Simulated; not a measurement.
# KF(001) slab, 2 layers: from the cell to its phonons, part 2 of 3

Task: relax KF(001) slab, 2 layers, then find its harmonic phonons.

DFT LDA, scalar-relativistic, plane waves, PAW.

So far. Step 2 (Relaxation): The program solves this slab on a cell height of its own, 29.1 Å, in place of the one typed.

**3. Tight relaxation**

Phonons need a cell at rest on their own settings, so the relaxation is repeated with tight tolerances on forces and stress on the k mesh and occupations of the first response run.

The input, input.yaml:

```yaml
crystal:
  lattice:
    - [2.5331066826, 2.5331066826, 0.0]
    - [-2.5331066826, 2.5331066826, 0.0]
    - [0.0, 0.0, 29.1500029]
  atoms:
    - { symbol: F, position: [0.5, 0.5, 0.226283672] }
    - { symbol: F, position: [0.0, 0.0, 0.3114521236] }
    - { symbol: K, position: [0.0, 0.0, 0.2242169965] }
    - { symbol: K, position: [0.5, 0.5, 0.313518799] }
  periodic: [true, true, false]
kpoints:
  mp_grid: { grid: [8, 8, 1] }
hamiltonian:
  xc: lda
scf:
  occupations: { method: fixed }
output:
  forces: true
  stress: true
  eigenvalues: true
  write_density: true
  write_potential: true
  elf: true
  volumetric_format: npy
relax:
  adjacent_minimum: "off"
  f_tol: 0.001
  max_steps: 60
  cell: { stress_2d_tol: 0.002 }
```

Launch:

```
> dft run input.yaml --threads 8 --pin off --max-ram 14336MiB --backend cpu --events-out ev --progress --plain --runs-dir out
```

Numbers of over 12 decimals in the logs are rounded to 6 here.

The log of the run:

```text
[...]
Crystal: 4 atoms, lattice volume = 374.090 Å³
Basis set: ecut = 420 eV, 7269 PW (Γ)
Bands: 20, of which v1, the nominal top of the filled ones, is band 16 counted from 1 (15 counted from 0)
Symmetry: 16 space group operations
[...]
k-points: 15 of 64
[...]
--- Relaxed structure (2 steps of the walk, 2 accepted, 1 SCFs on fresh bases) ---
[...]
cell:  # Å, volume = 374.0630 Å³
    - [2.533017, 2.533017, 0.0]
    - [-2.533017, 2.533017, 0.0]
    - [0.0, 0.0, 29.1500029]
  atoms:
    - { symbol: F, position: [0.5, 0.5, 0.226284] }
    - { symbol: F, position: [0, 0, 0.311452] }
    - { symbol: K, position: [0, 0, 0.224215] }
    - { symbol: K, position: [0.5, 0.5, 0.313520] }
[key lines of the parts left out:]
SCF converged after 8 iterations
Free energy (F): -4585.128696 eV
Fermi energy:    -6.338325 eV
P = ½ c Tr σ = -0.0018 N/m
```

It took 5.1 s on 8 threads of Arm Neoverse V1, shared host; peak memory 0.77 GiB.

Little changed from the start: no atom moved by 0.005 Å and no cell edge by 0.1 %.

Valence density in the ac plane at fractional y = 0.000, with atoms of F and K within 0.2 Å of it. It is the smooth field of the valence electrons, not physical close to the nuclei.

Values in units of 1e0 e/Å³, 24 rows by 14 columns, each cell a mean:
```
0.0 0.0 0.0 0.0 0.0 0.0 0.0 0.0 0.0 0.0 0.0 0.0 0.0 0.0
0.0 0.0 0.0 0.0 0.0 0.0 0.0 0.0 0.0 0.0 0.0 0.0 0.0 0.0
0.0 0.0 0.0 0.0 0.0 0.0 0.0 0.0 0.0 0.0 0.0 0.0 0.0 0.0
0.0 0.0 0.0 0.0 0.0 0.0 0.0 0.0 0.0 0.0 0.0 0.0 0.0 0.0
0.0 0.0 0.0 0.0 0.0 0.0 0.0 0.0 0.0 0.0 0.0 0.0 0.0 0.0
0.0 0.0 0.0 0.0 0.0 0.0 0.0 0.0 0.0 0.0 0.0 0.0 0.0 0.0
0.0 0.0 0.0 0.0 0.0 0.0 0.0 0.0 0.0 0.0 0.0 0.0 0.0 0.0
0.0 0.0 0.0 0.0 0.0 0.0 0.0 0.0 0.0 0.0 0.0 0.0 0.0 0.0
0.0 0.0 0.0 0.0 0.0 0.0 0.0 0.0 0.0 0.0 0.0 0.0 0.0 0.0
0.0 0.0 0.0 0.0 0.0 0.0 0.0 0.0 0.0 0.0 0.0 0.0 0.0 0.0
0.0 0.0 0.0 0.0 0.0 0.0 0.0 0.0 0.0 0.0 0.0 0.0 0.0 0.0
0.0 0.0 0.0 0.0 0.0 0.0 0.0 0.0 0.0 0.0 0.0 0.0 0.0 0.0
0.0 0.0 0.0 0.0 0.0 0.0 0.0 0.0 0.0 0.0 0.0 0.0 0.0 0.0
0.0 0.0 0.0 0.0 0.0 0.0 0.0 0.0 0.0 0.0 0.0 0.0 0.0 0.0
0.0 0.0 0.0 0.0 0.0 0.0 0.0 0.0 0.0 0.0 0.0 0.0 0.0 0.0
0.5 0.3 0.2 0.1 0.0 0.0 0.0 0.0 0.0 0.0 0.0 0.1 0.2 0.4
8.0 5.3 2.1 0.6 0.2 0.1 0.0 0.0 0.0 0.1 0.2 0.8 2.6 6.1
0.6 0.5 0.3 0.1 0.1 0.0 0.0 0.0 0.0 0.0 0.1 0.2 0.3 0.5
3.7 3.3 2.2 0.9 0.3 0.1 0.0 0.0 0.0 0.1 0.4 1.2 2.5 3.5
0.6 0.5 0.3 0.1 0.0 0.0 0.0 0.0 0.0 0.0 0.1 0.2 0.3 0.5
0.0 0.0 0.0 0.0 0.0 0.0 0.0 0.0 0.0 0.0 0.0 0.0 0.0 0.0
0.0 0.0 0.0 0.0 0.0 0.0 0.0 0.0 0.0 0.0 0.0 0.0 0.0 0.0
0.0 0.0 0.0 0.0 0.0 0.0 0.0 0.0 0.0 0.0 0.0 0.0 0.0 0.0
0.0 0.0 0.0 0.0 0.0 0.0 0.0 0.0 0.0 0.0 0.0 0.0 0.0 0.0
```
Columns run along a (3.6 Å), rows up along c (29.2 Å). Atoms in or near the plane, at fractional coordinates: F at (0.00, 0.31), K at (0.00, 0.22).

ELF in the ac plane at fractional y = 0.000, with atoms of F and K within 0.2 Å of it. It is the smooth field of the valence electrons, not physical close to the nuclei.

Ten even steps from '_' (0.00) to '@' (0.86), each cell a mean:
```
____________________________
____________________________
____________________________
____________________________
____________________________
____________________________
____________________________
____________________________
____________________________
____________________________
____________________________
____________________________
____________________________
____________________________
____________________________
++++==--..__________..--==++
##%%@@##==..______..++%%@@%%
++++==::..__________..--==++
%%@@@@@@++..______..**@@@@@@
****++--..__________..==++**
____________________________
____________________________
____________________________
____________________________
```
Columns run along a (3.6 Å), rows up along c (29.2 Å). Atoms in or near the plane, at fractional coordinates: F at (0.00, 0.31), K at (0.00, 0.22).

Electrostatic potential energy in the ac plane at fractional y = 0.000, with atoms of F and K within 0.2 Å of it. With pseudopotentials it is smooth inside the atoms' cores, unlike the true potential.

Values in eV, 24 rows by 14 columns, each cell a mean:
```
  0   0   0   0   0   0   0   0   0   0   0   0   0   0
  0   0   0   0   0   0   0   0   0   0   0   0   0   0
  0   0   0   0   0   0   0   0   0   0   0   0   0   0
  0   0   0   0   0   0   0   0   0   0   0   0   0   0
  0   0   0   0   0   0   0   0   0   0   0   0   0   0
  0   0   0   0   0   0   0   0   0   0   0   0   0   0
  0   0   0   0   0   0   0   0   0   0   0   0   0   0
  0   0   0   0   0   0   0   0   0   0   0   0   0   0
  0   0   0   0   0   0   0   0   0   0   0   0   0   0
  0   0   0   0   0   0   0   0   0   0   0   0   0   0
  0   0   0   0   0   0   0   0   0   0   0   0   0   0
  0   0   0   0   0   0   0   0   0   0   0   0   0   0
  0   0   0   0   0   0   0   0   0   0   0   0   0   0
  0   0   0   0   0   0   0   0   0   0   0   0   0   0
  0   0   0   0   0   0   0   0   0   0   0   0   0   0
 -2  -1   1   1   1   0   0   0   0   0   1   1   0  -1
-21 -20 -15  -1   1   1   0   0   0   1   1  -4 -16 -21
 -7  -6  -4  -2  -1   0   0   0   0   0  -1  -2  -4  -6
-22 -22 -21 -16  -6  -2  -1   0  -1  -3  -8 -18 -22 -22
 -9  -8  -6  -3  -2  -1   0   0   0  -1  -2  -4  -7  -9
 -1   0   0   0   0   0   0   0   0   0   0   0   0   0
  0   0   0   0   0   0   0   0   0   0   0   0   0   0
  0   0   0   0   0   0   0   0   0   0   0   0   0   0
  0   0   0   0   0   0   0   0   0   0   0   0   0   0
```
Columns run along a (3.6 Å; values clipped at the 3rd and 97th percentile), rows up along c (29.2 Å). Atoms in or near the plane, at fractional coordinates: F at (0.00, 0.31), K at (0.00, 0.22).

The largest force component left is 0.092 meV/Å, within the tolerances set.

**4. Linear response at the zone centre**

The zone centre comes first: it holds the modes that light can see, as far as symmetry allows. The response to a homogeneous field gives the Born charges and the dielectric tensor.

The input, input.yaml:

```yaml
crystal:
  lattice:
    - [2.5330167965, 2.5330167965, 0.0]
    - [-2.5330167965, 2.5330167965, 0.0]
    - [0.0, 0.0, 29.1500029]
  atoms:
    - { symbol: F, position: [0.5, 0.5, 0.2262840572] }
    - { symbol: F, position: [0.0, 0.0, 0.3114517383] }
    - { symbol: K, position: [0.0, 0.0, 0.2242154458] }
    - { symbol: K, position: [0.5, 0.5, 0.3135203498] }
  periodic: [true, true, false]
kpoints:
  mp_grid: { grid: [8, 8, 1] }
hamiltonian:
  xc: lda
scf:
  occupations: { method: fixed }
output:
  eigenvalues: true
phonons:
  method: dfpt
  dielectric: true
```

The log of the run:

```text
Warning: phonons.dielectric: true without phonons.rigid_motions: the static dielectric tensor ε⁰ will be withheld (ε∞, Z* and the rows of modes are given); for a crystal or a slab, whose only rigid motions are the translations, set phonons.rigid_motions: translations
Warning: crystal.symmetry: narrowed to the stabiliser of the run's FFT grids — unitary ops 16 → 8. A phonons.method: dfpt run fills in the rows of the dynamical matrix that it does not solve by its symmetry operations, which is exact only for operations that map its FFT grids onto themselves: filled in by any other, the frequencies could depend on the order in which like atoms are typed, or, by more than the grids' own error, on where the crystal sits among the grids' points. Excluded: 8 operations. The run can therefore solve more perturbations, solve them on more k-points, or both, and cost more. [rest of the remark cut]
[...]
Crystal: 4 atoms, lattice volume = 374.063 Å³
Basis set: ecut = 420 eV, 7269 PW (Γ), exchange–correlation on 48×48×400 points (8 copies of the dense FFT grid, shifted against one another)
Bands: 20, of which v1, the nominal top of the filled ones, is band 16 counted from 1 (15 counted from 0)
Symmetry: 16 space group operations
k-points: 21 of 64 (irreducible under 2 space group operations, time reversal used)
[...]
SCF iter   1: F=—  HF=-4585.162417 eV  |F-HF|=—  |Δ(HF+E_count)|=         —  Δρ=6.77e-3  dr2=1.24e-1  ethr=1.77e-3  ⟨swp⟩=6.6  Hψ=2147  notcnv=0  defer=40
[...]
SCF iter   9: F=-4585.128611 eV  HF=-4585.128611 eV  |F-HF|=2.55e-11  |Δ(HF+E_count)|=  4.55e-11  Δρ=1.70e-8  dr2=7.99e-13  ethr=1.00e-12  ⟨swp⟩=17.7  Hψ=3799  notcnv=0
SCF 1 converged in 9 iterations: F = -4585.128611 eV  dr2 = 7.99e-13
[...]
DFPT response loops at Γ: preconditioner auto → none (the input reference at scf.mixing.eps_inf says where Resta's filter doesn't serve); β = 0.50; Broyden in place of MSR1
SCF converged after 9 iterations
Free energy (F): -4585.128611 eV
[...]
Internal energy: -4585.128611 eV  (E = F + TS)
E sigma→0 (E₀):  -4585.128611 eV
Fermi energy:    -6.338381 eV
[...]
--- Band table (eV; the first three rows and the last of 21) ---
  k-point 0: bands = [... 12 lower, -6.3682, -6.3682, -6.3384, -6.3384, -0.8617 (-0.8619°), -0.4954 (-0.4972°), 0.3774, 0.4964]
  k-point 1: bands = [... 12 lower, -6.4774, -6.4701, -6.4391, -6.4146, -0.6471 (-0.6473°), -0.3199 (-0.3216°), 0.5718, 0.6779]
  k-point 2: bands = [... 12 lower, -6.6841, -6.6102, -6.6084, -6.5950, -0.0540 (-0.0543°), 0.1948 (0.1935°), 1.1403, 1.2175]
  k-point 20: bands = [... 12 lower, -6.4628, -6.4628, -6.3688, -6.3688, 2.2032, 2.2032, 3.7923, 3.7923]
  ° read free of the cell's end (the report's vacuum.weakly_bound_levels)
--- Phonons (Γ-DFPT): 8 representative perturbations + reference, on 21 of 64 k-points (Σ response iterations 37) ---
  ASR residual: 1.100e-5 → 0.000e0 eV/Å²; symmetrization residual: 5.346e-6 eV/Å²
  The last average, over the group as it would stand without the narrowing to the FFT grids, took up to 6.350e-7 eV/Å² of the zone centre's force constants
  ASR residual per site (eV/Å²): 8.26e-6 8.20e-6 1.05e-5 1.10e-5
  Γ frequencies (cm⁻¹): 0.00 0.00 0.00 69.31 69.31 161.80 191.63 236.83 236.83 239.74 239.74 284.29
  ε∞ (high-frequency dielectric tensor):
        1.207949    -0.000000     0.000000
        0.000000     1.207949     0.000000
        0.000000     0.000000     1.101155
  α∞ (the layer's polarisability for a field applied outside it; Å, Gaussian; ε∞ is over the cell's 29.150 Å):
        0.482377    -0.000000     0.000000
        0.000000     0.482377     0.000000
        0.000000     0.000000     0.234647
  ε⁰ (static dielectric tensor): not given — the deck does not say what the cell's rigid motions are, and on a molecule in a box or a wire the rigid rotations would enter the sum over the modes at Γ. For a crystal or a slab, whose only rigid motions are the translations, set phonons.rigid_motions: translations.
  Born effective charges Z* (e; rows j = field, columns β = displacement):
    site 0:
        -1.19634    0.00000    0.00000
         0.00000   -1.19634    0.00000
         0.00000    0.00000   -0.51908
    site 1:
        -1.19634    0.00000    0.00000
         0.00000   -1.19634    0.00000
         0.00000    0.00000   -0.51908
    site 2:
         1.19634    0.00000    0.00000
        -0.00000    1.19634    0.00000
         0.00000    0.00000    0.51908
    site 3:
         1.19634    0.00000    0.00000
        -0.00000    1.19634    0.00000
         0.00000   -0.00000    0.51908
  Z* charge neutrality: 3.088e-5 e pre-enforcement
  k-mesh period / interband length: 28.7 Å / 0.84 Å = 34.19 at k = (0.0000, 0.0000, 0.0000), direct gap 5.477 eV — 14 or more, which is no proof of convergence; an axis of the mesh has one division: compare the results on two meshes, or along an axis of vacuum in a longer cell
  optical modes at Γ without the LO–TO term, one row a degenerate level:
      ω (cm⁻¹)  modes    IR ((D/Å)²/amu)
         69.31      2             0.0000
        161.80      1             0.0000
        191.63      1             0.0000
        236.83      2            10.3303
        239.74      2             0.0000
        284.29      1             0.9724
```

Elapsed: 32 s, on 8 threads; peak memory 1.2 GiB.

Numbers from this step:

```yaml
gap_on_the_k_mesh: 5.477 eV
sum_rule_residual_before_enforcement: 1.10e-5 eV/Å²
miss_of_the_charge_sum_rule: 3.09e-5 e
point_group: 4/mmm
highest_optical_mode_at_the_zone_centre_no_lo_to_term: 284.3 cm⁻¹
lowest_optical_zone_centre_mode: 69.31 cm⁻¹
largest_born_charge_third_of_the_trace: -0.9706 e
```

Without the LO-TO term. Patterns of degenerate modes are one choice out of their space. The modes at Γ (shares of kinetic energy by element, %):

```
mode  frequency (cm⁻¹)  symmetry  F %  K %
   1               0.0  acoustic   33   67
   2               0.0  acoustic   33   67
   3               0.0  acoustic   33   67
   4              69.3        Eg   33   67
   5              69.3        Eg   33   67
   6             161.8       A1g    0  100
   7             191.6       A1g  100    0
   8             236.8        Eu   67   33
   9             236.8        Eu   67   33
  10             239.7        Eg   67   33
  11             239.7        Eg   67   33
  12             284.3       A2u   67   33
```

Displacements in mode 4 (69.3 cm⁻¹), the largest set to 1:
```
F1   0.00 -1.00  0.00
F2   0.00  1.00  0.00
K3   0.00 -1.00  0.00
K4   0.00  1.00  0.00
```

Displacements in mode 10 (239.7 cm⁻¹), the largest set to 1:
```
F1   0.00  1.00  0.00
F2   0.00 -1.00  0.00
K3   0.00 -0.48  0.00
K4   0.00  0.48  0.00
```

High-frequency dielectric tensor, averaged over the cell of height 29.2 Å or as lengthened by the program, vacuum included. Tensor:

```
       x      y      z
x  1.208      0      0
y      0  1.208      0
z      0      0  1.101
```

Born charge (rows field, columns displacement) (e), principal values of the symmetric part by kind of site:

```
atom  atoms with these values    low  middle   high   mean
  F1                        2  -1.20   -1.20  -0.52  -0.97
  K3                        2   0.52    1.20   1.20   0.97
```

In full for K3:

```
1.20 0.00 0.00
0.00 1.20 0.00
0.00 0.00 0.52
```

Transverse modes. Lines of the infrared spectrum (strongest = 100):

```
position (cm⁻¹)  label  relative intensity
             69     Eg                 0.0
            162    A1g                 0.0
            192    A1g                 0.0
            237     Eu                 100
            240     Eg                 0.0
            284    A2u                 9.4
```

Before it was imposed, the acoustic sum rule was missed by 1.1e-5 eV/Å² and the charge sum rule by 3.1e-5 e. Small misses are needed for a sound result but don't prove that mesh and cutoff are converged. The lowest optical mode is real, 69.3 cm⁻¹.

(Continued in part 3 of 3.)

[Logs are printed without paths, hosts, clocks, repeated set-up lines and the standing remarks that a program may print on its own settings, such as how far it seeks lower states.]

[Hosts, paths, dates, database ids (printed as entryN), source tags and the programs' standing remarks are cut or masked in the printed files.]
